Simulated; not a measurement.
# 4-layer Ga2S2 (AB) in a perpendicular field, part 2 of 3

Aim: how the 4-layer Ga2S2 (AB) screens a field along its normal, and what the field does to its bands. A positive field points along +c.

Plane-wave DFT, PBE-D3(BJ), built-in PAW (set soft_1); PAW set soft_1.

So far. Step 2 (Relaxation): The lattice constant a goes from 3.588 to 3.592 Å.

## (3) Atoms held, field 0

A sawtooth potential applies the field, turning back in the middle of the vacuum. With the dipole correction the typed value is the field outside the slab. The induced dipole is small, so the SCF threshold is tight.

The cell differs from the one that the last finished run ended in (c 84.555 → 45.709 Å).

Input file input.yaml:

```yaml
crystal:
  lattice:
    - [3.5921574336, 0.0, 0.0]
    - [-1.7960787168, 3.1108995919, 0.0]
    - [0.0, 0.0, 45.7092115917]
  atoms:
    - { symbol: S, position: [0.3333333333, 0.6666666667, 0.1968968548] }
    - { symbol: Ga, position: [0.0, 0.0, 0.2207928343] }
    - { symbol: Ga, position: [0.0, 0.0, 0.2743780253] }
    - { symbol: S, position: [0.3333333333, 0.6666666667, 0.2981698166] }
    - { symbol: S, position: [0.6666666667, 0.3333333333, 0.3653808469] }
    - { symbol: Ga, position: [0.3333333333, 0.6666666667, 0.3891722357] }
    - { symbol: Ga, position: [0.3333333333, 0.6666666667, 0.4427186384] }
    - { symbol: S, position: [0.6666666667, 0.3333333333, 0.4665078203] }
    - { symbol: S, position: [0.3333333333, 0.6666666667, 0.5335123812] }
    - { symbol: Ga, position: [0.0, 0.0, 0.5572890499] }
    - { symbol: Ga, position: [0.0, 0.0, 0.6108410536] }
    - { symbol: S, position: [0.3333333333, 0.6666666667, 0.6346202625] }
    - { symbol: S, position: [0.6666666667, 0.3333333333, 0.7018207301] }
    - { symbol: Ga, position: [0.3333333333, 0.6666666667, 0.7256249061] }
    - { symbol: Ga, position: [0.3333333333, 0.6666666667, 0.7792075543] }
    - { symbol: S, position: [0.6666666667, 0.3333333333, 0.8031031452] }
kpoints:
  mp_grid: { grid: [18, 18, 1] }
  band_path:
    path: [[0, 0, 0], [0.5, 0, 0], [0.33333333, 0.33333333, 0], [0, 0, 0]]
    npoints: 16
hamiltonian:
  xc: pbe
  dispersion: d3bj
  pseudopotentials: { kind: paw, paw: { folder: soft_1 } }
scf:
  occupations: { method: fermi_dirac, width: 0.02585 }
  convergence: { dr2_threshold: 1.0e-10 }
efield:
  axis: 3
  dipole_correction: true
  ramp_position: 0.97
  ramp_width: 0.06
  amplitude: 0
output:
  dos: { projected: true, e_range: [-6, 5] }
  write_potential: true
  write_density: true
  volumetric_format: npy
  elf: true
```

Started as:

```
dft run input.yaml --threads 4 --pin off --max-ram 12288MiB --backend cpu --events-out ev --progress --plain --runs-dir out
```

Numbers of over 12 decimals in the logs are rounded to 6 here.

The log of the run:

```text
[...]
Crystal: 16 atoms, lattice volume = 510.793 Å³
Basis set: ecut = 420 eV, 9825 PW (Γ)
Bands: 92, of which v1, the nominal top of the filled ones, is band 76 counted from 1 (75 counted from 0)
Symmetry: 6 space group operations
[...]
k-points: 37 of 324 (time reversal used)
[...]
SCF iter   1: F=—  HF=-37496.871834 eV  |F-HF|=—  |Δ(HF+E_count)|=         —  Δρ=3.61e-2  dr2=7.57e0  ethr=3.10e-3  p=-0.000 e·Å  D=-1.85e-9 V/Å  ΔV_dip=0.00 eV  dr2_dipole=5.50e-9  V_vac-E_F(+/−)=5.62/5.62 eV  ⟨swp⟩=9.1  Hψ=17076  notcnv=0  defer=2
efield: sawtooth ramp at fractional position 0.9700 (set: `efield.ramp_position`, or a place that a band, a saddle search or an elastic batch's reference lends), width 0.0600; the density the first Hamiltonian is built on has a dipole p = -0.000 e·Å; the dipole correction subtracts the counter field D = -1.85e-9 V/Å, which shifts the + side's vacuum level by +0.00 eV against the − side's; the planar-averaged density in the ramp window peaks in size at 6.1e-6 e/Å³
[...]
SCF iter   2: F=—  HF=-37495.237610 eV  |F-HF|=—  |Δ(HF+E_count)|=    1.63e0  Δρ=1.95e-2  dr2=1.29e0  ethr=3.10e-3  p=-0.000 e·Å  D=-4.14e-5 V/Å  ΔV_dip=0.00 eV  dr2_dipole=2.23e-6  V_vac-E_F(+/−)=5.40/5.40 eV  ⟨swp⟩=3.9  Hψ=7134  notcnv=0  defer=312
[...]
SCF iter  15: F=-37495.154546 eV  HF=-37495.154546 eV  |F-HF|=1.82e-10  |Δ(HF+E_count)|=  2.11e-10  Δρ=8.69e-8  dr2=8.79e-11  ethr=1.00e-12  p=0.001 e·Å  D=3.11e-4 V/Å  ΔV_dip=-0.01 eV  dr2_dipole=3.72e-11  V_vac-E_F(+/−)=4.80/4.82 eV  ⟨swp⟩=13.2  Hψ=13274  notcnv=0
SCF 1 converged in 15 iterations: F = -37495.154546 eV  dr2 = 8.79e-11
[...]
NSCF: frozen V_eff on 49 k-points
efield: sawtooth ramp at fractional position 0.9700 (kept from the solve that this one continues, or follows in the run), width 0.0600; the density the first Hamiltonian is built on has a dipole p = 0.001 e·Å; the dipole correction subtracts the counter field D = 3.11e-4 V/Å, which shifts the + side's vacuum level by -0.01 eV against the − side's; the planar-averaged density in the ramp window peaks in size at 6.3e-6 e/Å³
[...]
SCF converged after 15 iterations
Free energy (F): -37495.154546 eV
[...]
Internal energy: -37495.154546 eV  (E = F + TS)
E sigma→0 (E₀):  -37495.154546 eV
Fermi energy:    3.227967 eV
Dipole field:    D = 0.000306 V/Å  (p = 0.000864 e·Å, saw-weighted, corrected)
Work function:   Φ+ = 4.8030 eV   Φ− = 4.8170 eV
Levels:          The Fermi level and band energies are counted from a zero that moves with the ramp; work functions are not
[...]
--- Band table (eV; the first three rows and the last of 37) ---
  k-point 0: bands = [... 72 lower, 1.1565, 1.5116, 1.9496, 2.3405, 4.1801, 4.3702, 4.5982, 4.7627, ... 12 higher]
  k-point 1: bands = [... 72 lower, 1.2943, 1.5953, 1.9893, 2.3406, 4.4004, 4.5633, 4.7667, 4.9193, ... 12 higher]
  k-point 2: bands = [... 72 lower, 1.4024, 1.6782, 2.0196, 2.3049, 4.8575, 4.9677, 5.1149, 5.2366, ... 12 higher]
  k-point 36: bands = [... 72 lower, 0.3946, 0.4117, 0.4785, 0.5830, 4.4224, 4.4799, 4.5159, 4.5390, ... 12 higher]
```

Elapsed: 2.4 min, on 4 threads of Intel Xeon Platinum 8488C (Sapphire Rapids), shared host; peak memory 2.6 GiB; 9.4 min of CPU time.

This step gave:

* gap on the k-mesh: 1.764 eV
* dipole along the normal: 8.64e-4 e·Å
* gap along the path: 1.762 eV
* smallest direct gap along the path: 1.840 eV
* ionisation energy, upper face: 5.689 eV
* electron affinity, upper face: 3.927 eV
* gap, the smaller of path and mesh: 1.762 eV

Running mean over a fixed 2.7 Å (it still follows the layers) of the planar mean; the ramp of the sawtooth is left out. Electron's electrostatic potential energy less the Fermi level against z:

```
z (Å)  electron's electrostatic potential energy less the Fermi level (eV)
    4                                                                 4.82
    5                                                                 4.82
    6                                                                 4.79
    7                                                                 4.14
    8                                                              0.00743
    9                                                                -2.64
   10                                                                -3.00
   11                                                               -0.272
   12                                                                -1.29
   13                                                                -3.52
   14                                                                -2.23
   15                                                                0.236
   16                                                                -1.57
   17                                                                -3.19
   18                                                                -2.23
   19                                                               0.0243
   20                                                                -2.16
   21                                                                -3.23
   22                                                                -1.65
   23                                                                0.210
   24                                                                -2.21
   25                                                                -3.52
   26                                                                -1.34
   27                                                               -0.268
   28                                                                -3.01
   29                                                                -2.71
   30                                                               -0.600
   31                                                               -0.323
   32                                                                -2.61
   33                                                                -3.22
   34                                                               -0.471
   35                                                                -1.05
   36                                                                -3.48
   37                                                                -2.25
   38                                                                 1.45
   39                                                                 4.53
   40                                                                 4.79
   41                                                                 4.80
```

The density of states has structure finer than the step of the table below, so its rows give means over 0.25 eV, whole bins alone (the curve runs from -6 to 2.85 eV). Peaks (eV: height): -4.950: 19.4, -4.620: 14.9, -3.850: 19.7, -3.440: 18.1, -3.220: 22.7, -3.080: 24.0, 2.330: 18.7.

Density of states against energy, zero at the Fermi level of the run, which the smearing sets inside the gap; means over each step:

```
energy (eV)  density of states (states/eV a cell)
      -5.75                                  1.59
      -5.50                                  3.03
      -5.25                                  5.71
      -5.00                                  11.7
      -4.75                                  12.5
      -4.50                                  8.53
      -4.25                                  8.08
      -4.00                                  12.4
      -3.75                                  14.8
      -3.50                                  15.4
      -3.25                                  17.8
      -3.00                                  14.2
      -2.75                                  8.59
      -2.50                                  11.9
      -2.25                                  6.19
      -2.00                                  4.25
      -1.75                                  6.08
      -1.50                                  3.57
      -1.25                                  2.05
      -1.00                                  1.06
      -0.75                                0.0201
      -0.50                                     0
      -0.25                                     0
       0.00                                     0
       0.25                                     0
       0.50                                     0
       0.75                                0.0120
       1.00                                  2.02
       1.25                                  5.65
       1.50                                  11.4
       1.75                                  9.89
       2.00                                  11.1
       2.25                                  13.8
       2.50                                  7.75
```

Projected DOS per atom over height of the atomic layer and energy from the Fermi level. Layers: S Ga Ga S S Ga Ga S S Ga Ga S S Ga Ga S from below.

Values in states/eV, 22 rows by 16 columns, each cell a mean:
```
0.11 0.26 0.24 0.10 0.11 0.24 0.24 0.11 0.11 0.26 0.26 0.11 0.10 0.22 0.24 0.10
0.59 0.92 0.93 0.59 0.56 0.89 0.89 0.56 0.58 0.91 0.91 0.58 0.58 0.92 0.91 0.57
0.47 0.74 0.75 0.48 0.47 0.72 0.72 0.47 0.49 0.76 0.76 0.49 0.47 0.72 0.73 0.47
0.48 0.72 0.72 0.49 0.48 0.72 0.73 0.48 0.45 0.68 0.68 0.45 0.50 0.74 0.77 0.52
0.12 0.18 0.20 0.12 0.15 0.24 0.24 0.15 0.14 0.22 0.22 0.14 0.13 0.22 0.17 0.12
0.00 0.00 0.00 0.00 0.00 0.00 0.00 0.00 0.00 0.00 0.00 0.00 0.00 0.00 0.00 0.00
0.00 0.00 0.00 0.00 0.00 0.00 0.00 0.00 0.00 0.00 0.00 0.00 0.00 0.00 0.00 0.00
0.00 0.00 0.00 0.00 0.00 0.00 0.00 0.00 0.00 0.00 0.00 0.00 0.00 0.00 0.00 0.00
0.00 0.00 0.00 0.00 0.00 0.00 0.00 0.00 0.00 0.00 0.00 0.00 0.00 0.00 0.00 0.00
0.03 0.01 0.01 0.04 0.10 0.03 0.03 0.11 0.11 0.03 0.03 0.10 0.04 0.01 0.01 0.03
0.27 0.10 0.11 0.30 0.21 0.08 0.08 0.19 0.21 0.09 0.09 0.23 0.28 0.10 0.09 0.24
0.48 0.21 0.24 0.45 0.45 0.22 0.22 0.46 0.45 0.22 0.22 0.44 0.47 0.24 0.21 0.49
0.45 0.25 0.25 0.40 0.39 0.23 0.23 0.39 0.40 0.25 0.25 0.40 0.39 0.24 0.24 0.44
0.91 0.47 0.47 0.91 0.93 0.51 0.50 0.93 0.89 0.44 0.44 0.90 0.88 0.50 0.50 0.97
1.29 0.21 0.26 1.27 1.32 0.23 0.24 1.31 1.37 0.27 0.27 1.37 1.32 0.24 0.19 1.11
1.92 0.39 0.37 1.71 1.62 0.37 0.34 1.60 1.59 0.37 0.39 1.62 1.69 0.36 0.38 1.98
1.41 0.43 0.38 1.32 1.29 0.37 0.41 1.35 1.32 0.42 0.38 1.26 1.34 0.37 0.43 1.45
0.83 0.32 0.29 0.81 0.98 0.34 0.32 0.92 0.90 0.29 0.32 0.96 0.81 0.30 0.34 0.86
0.89 0.48 0.48 0.90 0.78 0.39 0.40 0.83 0.87 0.43 0.42 0.81 0.87 0.45 0.44 0.84
0.72 0.40 0.44 0.96 1.01 0.50 0.51 0.98 0.93 0.46 0.46 0.97 1.02 0.49 0.44 0.78
0.24 0.13 0.15 0.29 0.32 0.17 0.16 0.33 0.33 0.16 0.17 0.32 0.29 0.15 0.14 0.25
0.13 0.07 0.07 0.13 0.14 0.07 0.07 0.14 0.14 0.07 0.07 0.14 0.13 0.07 0.07 0.13
```
Columns: height of the atomic layer (Å) from 9 to 36.7 (not evenly spaced); rows upwards: energy from the Fermi level (eV) from -5.96 to 2.86.

The electronic bands at the labelled points (eV, zero at the Fermi level of the run, which the smearing sets inside the gap):

```
  point  band 73  band 74  band 75  band 76  band 77  band 78  band 79  band 80
      Γ    -2.07    -1.72    -1.28    -0.89     0.95     1.14     1.37     1.53
halfway    -1.75    -1.60    -1.45    -1.35     1.65     1.70     1.79     1.89
      M    -2.75    -2.68    -2.58    -2.53     0.88     0.91     1.02     1.12
halfway    -2.67    -2.63    -2.61    -2.57     1.43     1.47     1.51     1.53
      K    -2.83    -2.82    -2.75    -2.64     1.19     1.25     1.29     1.31
halfway    -1.73    -1.64    -1.55    -1.50     2.23     2.26     2.31     2.33
      Γ    -2.07    -1.72    -1.28    -0.89     0.95     1.14     1.37     1.53
```

Electrostatic potential energy in the ca plane at fractional y = 0.667, with atoms of S and Ga within 0.2 Å of it. With pseudopotentials it is smooth inside the atoms' cores, unlike the true potential.

Ten even steps from '0' (-36 eV) to '9' (8 eV), each cell a mean:
```
99999999999999999999998778898877889999999888
99999999999999999999998778898877889999999888
99999999999999999999988888899888889999999888
99999999999999999998667889999988766899999987
99999999999999999984002689999997300389999986
99999999999999999971010589999986011069999977
99999999999999999972000589999986100179999977
99999999999999999996325789999998522689999986
99999999999999999999888888999888888899999988
```
Columns run along c (16.0 Å, from fractional 0.03 to 0.38 of the cell; values clipped at the 3rd and 97th percentile), rows up along a (3.6 Å). Atoms in or near the plane, at fractional coordinates: S at (0.20, 0.33), S at (0.30, 0.33).

ELF in the ca plane at fractional y = 0.667, with atoms of S and Ga within 0.2 Å of it. It is the smooth field of the valence electrons, not physical close to the nuclei.

Values, 5 rows by 16 columns, each cell a mean:
```
0.00 0.00 0.00 0.00 0.00 0.01 0.05 0.19 0.23 0.37 0.39 0.23 0.20 0.04 0.49 0.72
0.00 0.00 0.00 0.00 0.00 0.05 0.33 0.56 0.43 0.28 0.29 0.40 0.56 0.21 0.32 0.61
0.00 0.00 0.00 0.00 0.02 0.28 0.81 0.64 0.69 0.16 0.13 0.68 0.62 0.67 0.06 0.23
0.00 0.00 0.00 0.00 0.02 0.34 0.86 0.44 0.64 0.16 0.13 0.65 0.39 0.75 0.04 0.17
0.00 0.00 0.00 0.00 0.01 0.13 0.58 0.77 0.60 0.21 0.20 0.57 0.77 0.41 0.19 0.45
```
Columns run along c (16.0 Å, from fractional 0.03 to 0.38 of the cell), rows up along a (3.6 Å). Atoms in or near the plane, at fractional coordinates: S at (0.20, 0.33), S at (0.30, 0.33).

Valence density in the ca plane at fractional y = 0.667, with atoms of S and Ga within 0.2 Å of it. It is the smooth field of the valence electrons, not physical close to the nuclei.

Values in units of 1e-1 e/Å³, 5 rows by 16 columns, each cell a mean:
```
0.0 0.0 0.0 0.0 0.0 0.0 0.2 1.1 2.2 1.5 1.5 2.2 1.2 0.3 1.2 3.6
0.0 0.0 0.0 0.0 0.0 0.0 0.5 2.8 2.9 1.2 1.1 2.8 3.0 0.7 0.9 3.0
0.0 0.0 0.0 0.0 0.0 0.1 2.3 9.0 6.5 0.8 0.7 5.9 9.1 2.9 0.4 3.2
0.0 0.0 0.0 0.0 0.0 0.1 3.0 8.3 7.1 0.8 0.7 6.6 8.2 3.8 0.4 4.3
0.0 0.0 0.0 0.0 0.0 0.0 1.0 5.6 4.1 1.0 0.9 3.7 5.8 1.3 0.7 2.6
```
Columns run along c (16.0 Å, from fractional 0.03 to 0.38 of the cell), rows up along a (3.6 Å). Atoms in or near the plane, at fractional coordinates: S at (0.20, 0.33), S at (0.30, 0.33).

The gap is 1.76 eV, with the valence edge 5.69 eV and the conduction edge 3.93 eV under the upper vacuum level.

## (4) Atoms held, field 0.1 V/Å

Edit input.yaml of step 3 so:

```diff
@@ -39,5 +39,4 @@
   ramp_width: 0.06
-  amplitude: 0
+  amplitude: 0.1
 output:
-  dos: { projected: true, e_range: [-6, 5] }
   write_potential: true
@@ -45,2 +44 @@
   volumetric_format: npy
-  elf: true
```

The log of the run:

```text
[...]
Crystal: 16 atoms, lattice volume = 510.793 Å³
Basis set: ecut = 420 eV, 9825 PW (Γ)
Bands: 92, of which v1, the nominal top of the filled ones, is band 76 counted from 1 (75 counted from 0)
Symmetry: 6 space group operations
[...]
k-points: 37 of 324 (time reversal used)
[...]
k-point 0: bands = [... 72 lower, 1.2446, 1.5159, 1.9526, 2.3738, 4.1024, 4.3768, 4.6055, 4.8247, ... 12 higher]
  k-point 1: bands = [... 72 lower, 1.2501, 1.6043, 1.9917, 2.3769, 4.3144, 4.5700, 4.7772, 4.9862, ... 12 higher]
  k-point 2: bands = [... 72 lower, 1.3503, 1.6880, 2.0196, 2.3484, 4.7515, 4.9682, 5.1356, 5.3189, ... 12 higher]
  k-point 36: bands = [... 72 lower, 0.3924, 0.4628, 0.4920, 0.6938, 4.3202, 4.3609, 4.5964, 4.6745, ... 12 higher]
[key lines of the parts left out:]
SCF converged after 15 iterations
Free energy (F): -37495.162439 eV
Fermi energy:    3.200620 eV
Dipole field:    D = 0.055617 V/Å  (p = 0.156997 e·Å, saw-weighted, corrected)
```

The job ended after 2.3 min (4 threads; peak memory 2.5 GiB).

The dipole is 0.157 e·Å, and the gap 1.629 eV.

## (5) Single point, field -0.1 V/Å

Edit input.yaml of step 4 so:

```diff
@@ -39,3 +39,3 @@
   ramp_width: 0.06
-  amplitude: 0.1
+  amplitude: -0.1
 output:
```

The log of the run:

```text
[...]
Crystal: 16 atoms, lattice volume = 510.793 Å³
Basis set: ecut = 420 eV, 9825 PW (Γ)
Bands: 92, of which v1, the nominal top of the filled ones, is band 76 counted from 1 (75 counted from 0)
Symmetry: 6 space group operations
[...]
k-points: 37 of 324 (time reversal used)
[...]
k-point 0: bands = [... 72 lower, 1.2587, 1.5162, 1.9520, 2.3760, 4.0982, 4.3810, 4.6010, 4.8290, ... 12 higher]
  k-point 1: bands = [... 72 lower, 1.2477, 1.6023, 1.9938, 2.3786, 4.3099, 4.5730, 4.7742, 4.9906, ... 12 higher]
  k-point 2: bands = [... 72 lower, 1.3478, 1.6830, 2.0258, 2.3491, 4.7461, 4.9690, 5.1354, 5.3236, ... 12 higher]
  k-point 36: bands = [... 72 lower, 0.3261, 0.3472, 0.6176, 0.6514, 4.2651, 4.4588, 4.5005, 4.7327, ... 12 higher]
[key lines of the parts left out:]
SCF converged after 15 iterations
Free energy (F): -37495.162264 eV
Fermi energy:    3.199874 eV
Dipole field:    D = -0.054995 V/Å  (p = -0.155240 e·Å, saw-weighted, corrected)
```

Run time: 2.2 min. Hardware: 4 threads; peak memory 2.5 GiB.

The dipole is -0.155 e·Å, and the gap 1.625 eV.

## (6) Atoms held, field 0.2 V/Å

Edit input.yaml of step 5 so:

```diff
@@ -39,3 +39,3 @@
   ramp_width: 0.06
-  amplitude: -0.1
+  amplitude: 0.2
 output:
```

The log of the run:

```text
[...]
Crystal: 16 atoms, lattice volume = 510.793 Å³
Basis set: ecut = 420 eV, 9825 PW (Γ)
Bands: 92, of which v1, the nominal top of the filled ones, is band 76 counted from 1 (75 counted from 0)
Symmetry: 6 space group operations
[...]
k-points: 37 of 324 (time reversal used)
[...]
k-point 0: bands = [... 72 lower, 1.4627, 1.5128, 1.9682, 2.4644, 3.9439, 4.3501, 4.6448, 4.9650, ... 12 higher]
  k-point 1: bands = [... 72 lower, 1.4164, 1.6053, 2.0116, 2.4733, 4.1479, 4.5364, 4.8239, 5.1336, ... 12 higher]
  k-point 2: bands = [... 72 lower, 1.2889, 1.6803, 2.0440, 2.4570, 4.5700, 4.9167, 5.1961, 5.4840, ... 12 higher]
  k-point 36: bands = [... 72 lower, 0.4545, 0.5301, 0.6023, 0.8821, 4.1141, 4.2904, 4.6629, 4.8739, ... 12 higher]
[key lines of the parts left out:]
SCF converged after 15 iterations
Free energy (F): -37495.185948 eV
Fermi energy:    3.165417 eV
Dipole field:    D = 0.110952 V/Å  (p = 0.313198 e·Å, saw-weighted, corrected)
```

Wall time 2 min (4 threads); peak memory 2.5 GiB.

The dipole is 0.313 e·Å, and the gap 1.358 eV.

(Continued in part 3 of 3.)

[Logs are printed without paths, hosts, clocks, repeated set-up lines and the standing remarks that a program may print on its own settings, such as how far it seeks lower states.]

[Hosts, paths, dates, database ids (printed as entryN), source tags and the programs' standing remarks are cut or masked in the printed files.]

[Maps of the electrostatic potential energy from the program leave out the sawtooth potential of an applied field or a dipole correction, so their vacuum need not be flat; planar profiles and work functions include it.]
